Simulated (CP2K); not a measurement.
**Core excitations of fluorine**

Where do the core excitations of fluorine lie (F K edge), and which settings decide that?

Program: CP2K 2026.2. Level of theory: linear-response TDDFT with core-valence separation, all-electron GAPW. Results are calculated unless marked as measured.

## (1) The starting structure

Bond lengths: .

## (2) Geometry

The start structure is a rough guess, built from the bonding pattern.

The input, run.inp:

```
&GLOBAL
  PROJECT mol
  RUN_TYPE GEO_OPT
  PRINT_LEVEL LOW
  PREFERRED_DIAG_LIBRARY SCALAPACK
&END GLOBAL
&MOTION
  &GEO_OPT
    OPTIMIZER BFGS
    MAX_ITER 60
    MAX_FORCE 6.0E-4
    MAX_DR 6.0E-3
    RMS_DR 3.0E-3
  &END GEO_OPT
&END MOTION
&FORCE_EVAL
  &DFT
    BASIS_SET_FILE_NAME BASIS_MOLOPT_UZH
    POTENTIAL_FILE_NAME POTENTIAL_UZH
    CHARGE 0
    &MGRID
      CUTOFF 320
      REL_CUTOFF 40
    &END MGRID
    &SCF
      EPS_SCF 1.0E-6
      MAX_SCF 60
    &END SCF
    &XC
      &XC_FUNCTIONAL PBE
      &END XC_FUNCTIONAL
    &END XC
  &END DFT
  &SUBSYS
    &CELL
      ABC 9 9 9
      PERIODIC XYZ
    &END CELL
    &TOPOLOGY
      &CENTER_COORDINATES
      &END CENTER_COORDINATES
    &END TOPOLOGY
    &COORD
      F     0.740000    0.000000    0.000000
      F    -0.740000    0.000000    0.000000
    &END COORD
    &KIND F
      BASIS_SET TZV2P-MOLOPT-PBE-GTH-q7
      POTENTIAL GTH-PBE-q7
    &END KIND
  &END SUBSYS
&END FORCE_EVAL
```

On the command line:

```
$ OMP_NUM_THREADS=2 cp2k.psmp -i run.inp -o run.out
```

Numbers of over 12 decimals in the logs are rounded to 6 here.

Log:

```text
 [... set-up and first SCF ...]
    15 DIIS/Diag.  0.94E-07    0.3     0.00000004       -48.3229651850 -2.47E-12
  *** SCF run converged in    15 steps ***
  Electronic density on regular grids:        -13.9999963719        0.0000036281
  Core density on regular grids:               13.9999999998       -0.0000000002
  Total charge density on r-space grids:        0.0000036279
  Total charge density g-space grids:           0.0000036279
  Overlap energy of the core charge distribution:               0.000000
[...]
Total charge density on r-space grids:        0.0000040648
  Total charge density g-space grids:           0.0000040648
  Overlap energy of the core charge distribution:               0.000000
  Self energy of the core charge distribution:               -128.706558
  Core Hamiltonian energy:                                     35.736770
  Hartree energy:                                              53.790923
  Exchange-correlation energy:                                 -9.146199
  Total energy:                                               -48.325064
 ENERGY| Total FORCE_EVAL ( QS ) energy [hartree]            -48.325064
```

It took 14 s on 2 threads of Arm Neoverse V1, shared host; peak memory 0.48 GiB.

The optimisation converged. Bond lengths (Å): .

## (3) F K edge, PBEh(45%), aug-cc-pVTZ

One atom of each bonding pattern is excited: F1, counted 2 times.

The input, run.inp:

```
&GLOBAL
  PROJECT mol
  RUN_TYPE ENERGY
  PRINT_LEVEL LOW
  PREFERRED_DIAG_LIBRARY SCALAPACK
&END GLOBAL
&FORCE_EVAL
  &DFT
    BASIS_SET_FILE_NAME EMSL_BASIS_SETS
    POTENTIAL_FILE_NAME POTENTIAL
    AUTO_BASIS RI_XAS MEDIUM
    CHARGE 0
    &MGRID
      CUTOFF 300
      REL_CUTOFF 50
      NGRIDS 5
    &END MGRID
    &QS
      METHOD GAPW
    &END QS
    &POISSON
      PERIODIC NONE
      PSOLVER WAVELET
    &END POISSON
    &SCF
      SCF_GUESS ATOMIC
      EPS_SCF 1.0E-07
      MAX_SCF 60
    &END SCF
    &XC
      &XC_FUNCTIONAL
        &HYB_GGA_XC_PBEH
          _BETA 0.45
        &END HYB_GGA_XC_PBEH
      &END XC_FUNCTIONAL
      &HF
        FRACTION 0.45
        &MEMORY
          MAX_MEMORY 3000
        &END MEMORY
      &END HF
    &END XC
    &XAS_TDP
      &DONOR_STATES
        DEFINE_EXCITED BY_INDEX
        ATOM_LIST 1
        STATE_TYPES 1s
        N_SEARCH 2
        LOCALIZE
      &END DONOR_STATES
      TAMM_DANCOFF T
      N_EXCITED 30
      GRID F 150 200
      &KERNEL
        RI_REGION 3
        &XC_FUNCTIONAL
          &HYB_GGA_XC_PBEH
            _BETA 0.45
          &END HYB_GGA_XC_PBEH
        &END XC_FUNCTIONAL
        &EXACT_EXCHANGE
          FRACTION 0.45
        &END EXACT_EXCHANGE
      &END KERNEL
    &END XAS_TDP
    &LOCALIZE
    &END LOCALIZE
  &END DFT
  &SUBSYS
    &CELL
      ABC 10 10 10
      PERIODIC NONE
    &END CELL
    &TOPOLOGY
      &CENTER_COORDINATES
      &END CENTER_COORDINATES
    &END TOPOLOGY
    &COORD
      F     0.713725    0.000000    0.000000
      F    -0.713725   -0.000000   -0.000000
    &END COORD
    &KIND F
      BASIS_SET aug-cc-pVTZ
      POTENTIAL ALL
    &END KIND
  &END SUBSYS
&END FORCE_EVAL
```

Log:

```text
[banner, memory and clock lines left out]
 [... set-up lines ...]
 [... banner ...]
 TOTAL NUMBERS AND MAXIMUM NUMBERS
  Total number of            - Atomic kinds:                                   1
                             - Atoms:                                          2
                             - Shell sets:                                    26
                             - Shells:                                        28
                             - Primitive Cartesian functions:                 44
                             - Cartesian basis functions:                    110
                             - Spherical basis functions:                     92
  Maximum angular momentum of the orbital basis functions:                     3
 SCF PARAMETERS         Density guess:                                    ATOMIC
                        max_scf:                                              60
                        max_scf_history:                                       0
                        max_diis:                                              4
                        eps_scf:                                        1.00E-07
                        eps_scf_history:                                0.00E+00
                        eps_diis:                                       1.00E-01
                        eps_eigval:                                     1.00E-05
                        level_shift [a.u.]:                             0.000000
                        Mixing method:                           DIRECT_P_MIXING
                        No outer SCF
 Extrapolation method: initial_guess
 Number of electrons:                                                         18
 Number of occupied orbitals:                                                  9
 Number of molecular orbitals:                                                 9
 Number of orbital functions:                                                 92
 Number of independent orbital functions:                                     92
 SCF WAVEFUNCTION OPTIMIZATION
  Step     Update method      Time    Convergence         Total energy    Change
     1 P_Mix/Diag. 0.40E+00    2.6     0.21016301      -199.3631337062 -1.99E+02
     2 P_Mix/Diag. 0.40E+00    0.8     0.12875967      -199.3381723900  2.50E-02
     3 P_Mix/Diag. 0.40E+00    0.8     0.07809439      -199.3445865071 -6.41E-03
     4 DIIS/Diag.  0.12E-01    0.8     0.04718787      -199.3567355799 -1.21E-02
     5 DIIS/Diag.  0.33E-02    0.8     0.00159231      -199.3874321280 -3.07E-02
     6 DIIS/Diag.  0.19E-01    0.8     0.00195181      -199.3872092639  2.23E-04
     7 DIIS/Diag.  0.78E-03    0.9     0.00007754      -199.3874398688 -2.31E-04
     8 DIIS/Diag.  0.22E-03    0.8     0.00002219      -199.3874401528 -2.84E-07
     9 DIIS/Diag.  0.91E-05    0.8     0.00000082      -199.3874401651 -1.22E-08
    10 DIIS/Diag.  0.98E-06    0.8     0.00000019      -199.3874401651 -2.17E-11
    11 DIIS/Diag.  0.30E-06    0.8     0.00000003      -199.3874401651 -4.26E-13
  *** SCF run converged in    11 steps ***
  Electronic density on regular grids:        -13.7054928499        4.2945071501
  Core density on regular grids:               18.0000000000        0.0000000000
  Hard and soft densities (Lebedev):          -23.5483111018      -19.2538040419
  Total Rho_soft + Rho1_hard - Rho1_soft      -17.9999999098
  Total charge density (r-space):               0.0000000902
  Total Rho_soft + Rho0_soft (g-space):        -0.0000000381
  Overlap energy of the core charge distribution:               0.000000
  Self energy of the core charge distribution:               -209.126779
  Core Hamiltonian energy:                                     -9.874308
  Hartree energy:                                              28.707644
  Exchange-correlation energy:                                 -5.064935
  Hartree-Fock Exchange energy:                                -8.957698
  GAPW| Exc from hard and soft atomic rho1:                    -6.524373
  GAPW| local Eh = 1 center integrals:                         11.453010
  Total energy:                                              -199.387440
  !===========================================================================!
  !                              XAS TDP                                      !
  !    Starting TDDFPT driven X-rays absorption spectroscopy calculations     !
  !===========================================================================!
  # Create and initialize the XAS_TDP environment
 LOCALIZE| The spread relative to a set of orbitals is computed
 LOCALIZE| Orbitals to be localized: Those with index between          1 and        2
 LOCALIZE| Spread defined by the Berry phase operator
 LOCALIZE| Optimal unitary transformation generated by Jacobi algorithm
  XAS_TDP| Reference calculation: Restricted Closed-Shell Kohn-Sham
  XAS_TDP| Tamm-Dancoff Approximation (TDA): On
  XAS_TDP| Transition Dipole Representation: VELOCITY
  XAS_TDP| EPS_PGF_XAS: 1.0E-05 (= EPS_PGF_ORB)
  XAS_TDP| EPS_FILTER: 1.0E-10
  XAS_TDP| Radial Grid(s) Info: Kind,  na,  nr
                                   F, 150, 200
  XAS_TDP| RI Region's Radius:  3.00 Ang
  XAS_TDP| XC Kernel Functional(s) used for the kernel:
 [... set-up lines ...]
  XAS_TDP| Exact Exchange Kernel: Yes
  EXACT_EXCHANGE| Scale: 0.450
  EXACT_EXCHANGE| Potential : Coulomb
  EXACT_EXCHANGE| EPS_SCREENING: 1.0E-08
  XAS_TDP| Overlap matrix occupation:  1.00
  # Localizing core orbitals for better identification
    Spread Functional     sum_in -w_i ln(|z_in|^2)    sum_in w_i(1-|z_in|^2)
                          sum_in w_i(1-|z_in|^2)/n
    Initial Spread (Berry) :                 3.8498686639        3.4783880870
                                             1.7391940435
    Localization by iterative Jacobi rotation
    Localization  for spin   1 converged in      1 iterations
    Spread Functional     sum_in -w_i ln(|z_in|^2)    sum_in w_i(1-|z_in|^2)
                          sum_in w_i(1-|z_in|^2)/n
    Total Spread (Berry) :                   0.0836486317        0.0835842036
                                             0.0417921018
  # Diagonalize localized MOs wrt the KS matrix in the subspace of each excited
    atom for better donor state identification.
  # Assign the relevant subset of the    2  lowest energy MOs to excited atoms
                    Associated    Associated        Distance to   MO spread (Ang^2)
  Spin  MO index    atom index     atom kind    MO center (Ang)   -w_i ln(|z_ij|^2)
     1         1             1             F          8.367E-05           1.171E-02
  # Integrating the xc kernel on the atomic grids ...
      Excited atom, natoms in RI_REGION:
                 1                    2
  # Computing the RI 3-center Coulomb integrals ...
  # Computing the RI 3-center Exchange integrals for batch    1(/   1) of 1 atoms of kind: F
  # Start of calculations for donor state of type 1s for atom   1 of kind F
    The following localized MO(s) have been associated with the donor state(s)
    based on the overlap with the components of a minimal STO basis:
                                             Spin   MO index     overlap(sum)
                                                1          1          0.99929
    The next best overlap for spin 1 is 0.00000 for MO with index    1
    Mulliken population analysis retricted to the associated MO(s) yields:
                                                  Spin  MO index     charge
                                                     1         1      1.000
    Calculations done:
    First singlet XAS excitation energy (eV):                675.924812
  !===========================================================================!
  !     End of TDDFPT driven X-rays absorption spectroscopy calculations      !
  !===========================================================================!
 ENERGY| Total FORCE_EVAL ( QS ) energy [hartree]           -199.387440
```

The job ended after 16 s (2 threads; peak memory 1 GiB; 26 s of CPU time).

92 basis functions. The leading line of an atom is its first one with 35 % of the strongest within 2.5 eV of its lowest line over the strength cut. The first lines with a strength over 0.0015, states within 0.01 eV together:

```
       atom  energy (eV)  states  strength, one atom
F1, 2 alike       675.92       1              0.0729
                  688.02       1              0.0028
                  689.29       2              0.0166
                  691.65       2              0.0030
                  695.70       1              0.0019
                  704.96       2              0.0177
                  706.27       1              0.0151
```

On this uncorrected scale the thresholds (GW2X ionisation energy less its shift, from the run below) lie at F1 688.7 eV; lines above them are discretised continuum.

Broadened with Gaussians of full width 0.5 eV, alike atoms added (oscillator strength per eV; rows of zeros left out):

```
E (eV)    sum
675.25  0.002
675.50  0.038
675.75  0.195
676.00  0.256
676.25  0.086
676.50  0.007
687.50  0.001
687.75  0.005
688.00  0.010
688.25  0.006
688.50  0.001
688.75  0.003
689.00  0.026
689.25  0.065
689.50  0.042
689.75  0.007
```

## (4) GW2X correction, F K edge

Changed: GW2X switched on. The orbitals of the earlier run with this functional and basis are copied in, so most of the SCF is skipped.

run.inp: that of step 3 with these lines changed.

```diff
@@ -25,3 +25,3 @@
     &SCF
-      SCF_GUESS ATOMIC
+      SCF_GUESS RESTART
       EPS_SCF 1.0E-07
@@ -64,2 +64,4 @@
       &END KERNEL
+      &GW2X
+      &END GW2X
     &END XAS_TDP
```

Log:

```text
 [... SCF ...]
 Total energy:                                              -199.387440
 [...]
  # Start of calculations for donor state of type 1s for atom   1 of kind F
    The following localized MO(s) have been associated with the donor state(s)
    based on the overlap with the components of a minimal STO basis:
                                             Spin   MO index     overlap(sum)
                                                1          2          0.99929
    The next best overlap for spin 1 is 0.00000 for MO with index    1
    Mulliken population analysis retricted to the associated MO(s) yields:
                                                  Spin  MO index     charge
                                                     1         2      1.000
    - GW2X correction for donor MO with spin  1 and MO index    2:
                             iteration                convergence (eV)
                                     1                       19.954157
                                     2                        5.451414
                                     3                        0.134543
                                     4                        0.000067
      Final GW2X shift for this donor MO (eV):   4.752816
    Calculations done:
    First singlet XAS excitation energy (eV):                680.677625
    Ionization potentials for XPS (GW2X):                    693.409382
  !===========================================================================!
  !     End of TDDFPT driven X-rays absorption spectroscopy calculations      !
  !===========================================================================!
 ENERGY| Total FORCE_EVAL ( QS ) energy [hartree]           -198.746429
```

The job ended after 8.1 s (2 threads; peak memory 1 GiB).

The closing ENERGY line (-198.746 Ha) differs from the SCF total energy (-199.387 Ha); it is printed after the GW2X step and isn't used here.

Against PBEh(45%) in aug-cc-pVTZ, the leading line moves by +4.76 eV, to 680.68 eV.

```
atom  GW2X shift (eV)  core ionisation energy (eV)  leading line (eV)  term value (eV)
  F1             4.75                       693.41             680.68            12.73
```

## (5) Another functional, F K edge

Changed: functional from PBEh(45%) to PBE0.

run.inp: that of step 3 with these lines changed.

```diff
@@ -32,3 +32,2 @@
         &HYB_GGA_XC_PBEH
-          _BETA 0.45
         &END HYB_GGA_XC_PBEH
@@ -36,3 +35,3 @@
       &HF
-        FRACTION 0.45
+        FRACTION 0.25
         &MEMORY
@@ -57,3 +56,2 @@
           &HYB_GGA_XC_PBEH
-            _BETA 0.45
           &END HYB_GGA_XC_PBEH
@@ -61,3 +59,3 @@
         &EXACT_EXCHANGE
-          FRACTION 0.45
+          FRACTION 0.25
         &END EXACT_EXCHANGE
```

Log:

```text
 [... SCF ...]
 Total energy:                                              -199.398103
 [...]
  # Start of calculations for donor state of type 1s for atom   1 of kind F
    The following localized MO(s) have been associated with the donor state(s)
    based on the overlap with the components of a minimal STO basis:
                                             Spin   MO index     overlap(sum)
                                                1          1          0.99913
    The next best overlap for spin 1 is 0.00000 for MO with index    1
    Mulliken population analysis retricted to the associated MO(s) yields:
                                                  Spin  MO index     charge
                                                     1         1      1.000
    Calculations done:
    First singlet XAS excitation energy (eV):                668.078610
  !===========================================================================!
  !     End of TDDFPT driven X-rays absorption spectroscopy calculations      !
  !===========================================================================!
 ENERGY| Total FORCE_EVAL ( QS ) energy [hartree]           -199.398103
```

It took 16 s on 2 threads; peak memory 1 GiB.

Against PBEh(45%) in aug-cc-pVTZ, the leading line moves by -7.84 eV, to 668.08 eV; the strength of F1's goes from 0.0729 to 0.0647. The next line of F1 over the strength cut lies 9.85 eV higher, against 12.10.

## (6) GW2X on another functional, F K edge

Changed: functional from PBEh(45%) to PBE0 and GW2X switched on. The orbitals of the earlier run with this functional and basis are copied in, so most of the SCF is skipped.

run.inp: that of step 3 with these lines changed.

```diff
@@ -25,3 +25,3 @@
     &SCF
-      SCF_GUESS ATOMIC
+      SCF_GUESS RESTART
       EPS_SCF 1.0E-07
@@ -32,3 +32,2 @@
         &HYB_GGA_XC_PBEH
-          _BETA 0.45
         &END HYB_GGA_XC_PBEH
@@ -36,3 +35,3 @@
       &HF
-        FRACTION 0.45
+        FRACTION 0.25
         &MEMORY
@@ -57,3 +56,2 @@
           &HYB_GGA_XC_PBEH
-            _BETA 0.45
           &END HYB_GGA_XC_PBEH
@@ -61,5 +59,7 @@
         &EXACT_EXCHANGE
-          FRACTION 0.45
+          FRACTION 0.25
         &END EXACT_EXCHANGE
       &END KERNEL
+      &GW2X
+      &END GW2X
     &END XAS_TDP
```

Log:

```text
 [... SCF ...]
 Total energy:                                              -199.398103
 [...]
  # Start of calculations for donor state of type 1s for atom   1 of kind F
    The following localized MO(s) have been associated with the donor state(s)
    based on the overlap with the components of a minimal STO basis:
                                             Spin   MO index     overlap(sum)
                                                1          1          0.99913
[...]
4                        0.000080
      Final GW2X shift for this donor MO (eV):  15.818592
    Calculations done:
    First singlet XAS excitation energy (eV):                683.897199
    Ionization potentials for XPS (GW2X):                    693.137824
  !===========================================================================!
  !     End of TDDFPT driven X-rays absorption spectroscopy calculations      !
  !===========================================================================!
 ENERGY| Total FORCE_EVAL ( QS ) energy [hartree]           -198.739652
```

Wall time 9 s (2 threads); peak memory 1 GiB.

The closing ENERGY line (-198.740 Ha) differs from the SCF total energy (-199.398 Ha); it is printed after the GW2X step and isn't used here.

Against PBEh(45%) in aug-cc-pVTZ, the leading line moves by +7.98 eV, to 683.90 eV. The next line of F1 over the strength cut lies 9.85 eV higher, against 12.10.

```
atom  GW2X shift (eV)  core ionisation energy (eV)  leading line (eV)  term value (eV)
  F1            15.82                       693.14             683.90             9.24
```

(Continued in part 2 of 2.)

[Banner, clock and machine lines of the logs are left out without a mark of their own.]

[Logs are printed without paths, hosts, clocks, repeated set-up lines and the standing remarks that a program may print on its own settings, such as how far it seeks lower states.]

[Hosts, paths, dates, database ids (printed as entryN), source tags and the programs' standing remarks are cut or masked in the printed files.]
